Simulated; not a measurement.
The system is Pd(100) monolayer.

The cell holds 1 atom: 1 Pd. Cell: a = 2.751 Å, b = 2.751 Å, c = 18.000 Å, α = 90.0°, β = 90.0°, γ = 90.0°. Vacuum lies along c.

```xyz
1
Lattice="2.7506 0.0000 0.0000 0.0000 2.7506 0.0000 0.0000 0.0000 18.0000" Properties=species:S:1:pos:R:3
Pd    1.3753    1.3753    9.0000
```

Method: plane-wave DFT, PBE, built-in PAW. Run with metal Pd, face 100, setting 1 layer. The main runs have no spin polarisation; a magnetic state could lie lower and would change these results.

Running mean over 1.945 Å of the planar mean; the ramp of the sawtooth is left out.

Predict the electron's electrostatic potential energy less the Fermi level against z.

In the vacuum the potential turns flat, and its height over the Fermi level, 5.66 eV, is the work function of the face beside that plateau.

Table of electron's electrostatic potential energy less the Fermi level by z:

z (Å), electron's electrostatic potential energy less the Fermi level (eV) and a bar from the least value:
```
     2.88       5.66 ##############################
     3.17       5.66 ##############################
     3.60       5.66 ##############################
     3.89       5.66 ##############################
     4.18       5.66 ##############################
     4.46       5.66 ##############################
     4.90       5.66 ##############################
     5.18       5.66 ##############################
     5.47       5.65 ##############################
     5.90       5.63 ##############################
     6.19       5.60 ##############################
     6.48       5.53 ##############################
     6.91       5.22 #############################
     7.20       4.66 ############################
     7.49       3.35 #########################
     7.78       1.07 ###################
     8.21      -3.37 #########
     8.50      -5.79 ###
     8.78      -7.15 
     9.22      -7.15 
     9.50      -5.79 ###
     9.79      -3.37 #########
    10.22       1.07 ###################
    10.51       3.35 #########################
    10.80       4.66 ############################
    11.09       5.22 #############################
    11.52       5.53 ##############################
    11.81       5.60 ##############################
    12.10       5.63 ##############################
    12.53       5.65 ##############################
    12.82       5.66 ##############################
    13.10       5.66 ##############################
    13.54       5.66 ##############################
    13.82       5.66 ##############################
    14.11       5.66 ##############################
    14.40       5.66 ##############################
    14.83       5.66 ##############################
    15.12       5.66 ##############################
```

Wall times in the study that this comes from, which may hold more runs than are used here (PBE, Pd, k-mesh 15×15×1, cutoff 420 eV), all on 2 threads of Intel Xeon 6975P-C (Granite Rapids), shared host:

| run | atoms | runs | wall time |
| --- | --- | --- | --- |
| SCF | 1 | 1 | 5.5 s |
| SCF | 2 | 1 | 9.6 s |
| SCF | 3 | 1 | 15 s |
| SCF | 4 | 1 | 25 s |
| SCF | 5 | 1 | 31 s |
| SCF | 6 | 1 | 38 s |
| SCF | 8 | 1 | 73 s |
| SCF | 10 | 1 | 1.7 min |
| SCF | 13 | 1 | 2.9 min |
| SCF | 7 | 3 | 33 to 56 s each |
| SCF (altered settings) | 1 | 1 | 6.7 s |

[Logs are printed without paths, hosts, clocks, repeated set-up lines and the standing remarks that a program may print on its own settings, such as how far it seeks lower states.]

[Hosts, paths, dates, database ids (printed as entryN), source tags and the programs' standing remarks are cut or masked in the printed files.]

[Maps of the electrostatic potential energy from the program leave out the sawtooth potential of an applied field or a dipole correction, so their vacuum need not be flat; planar profiles and work functions include it.]
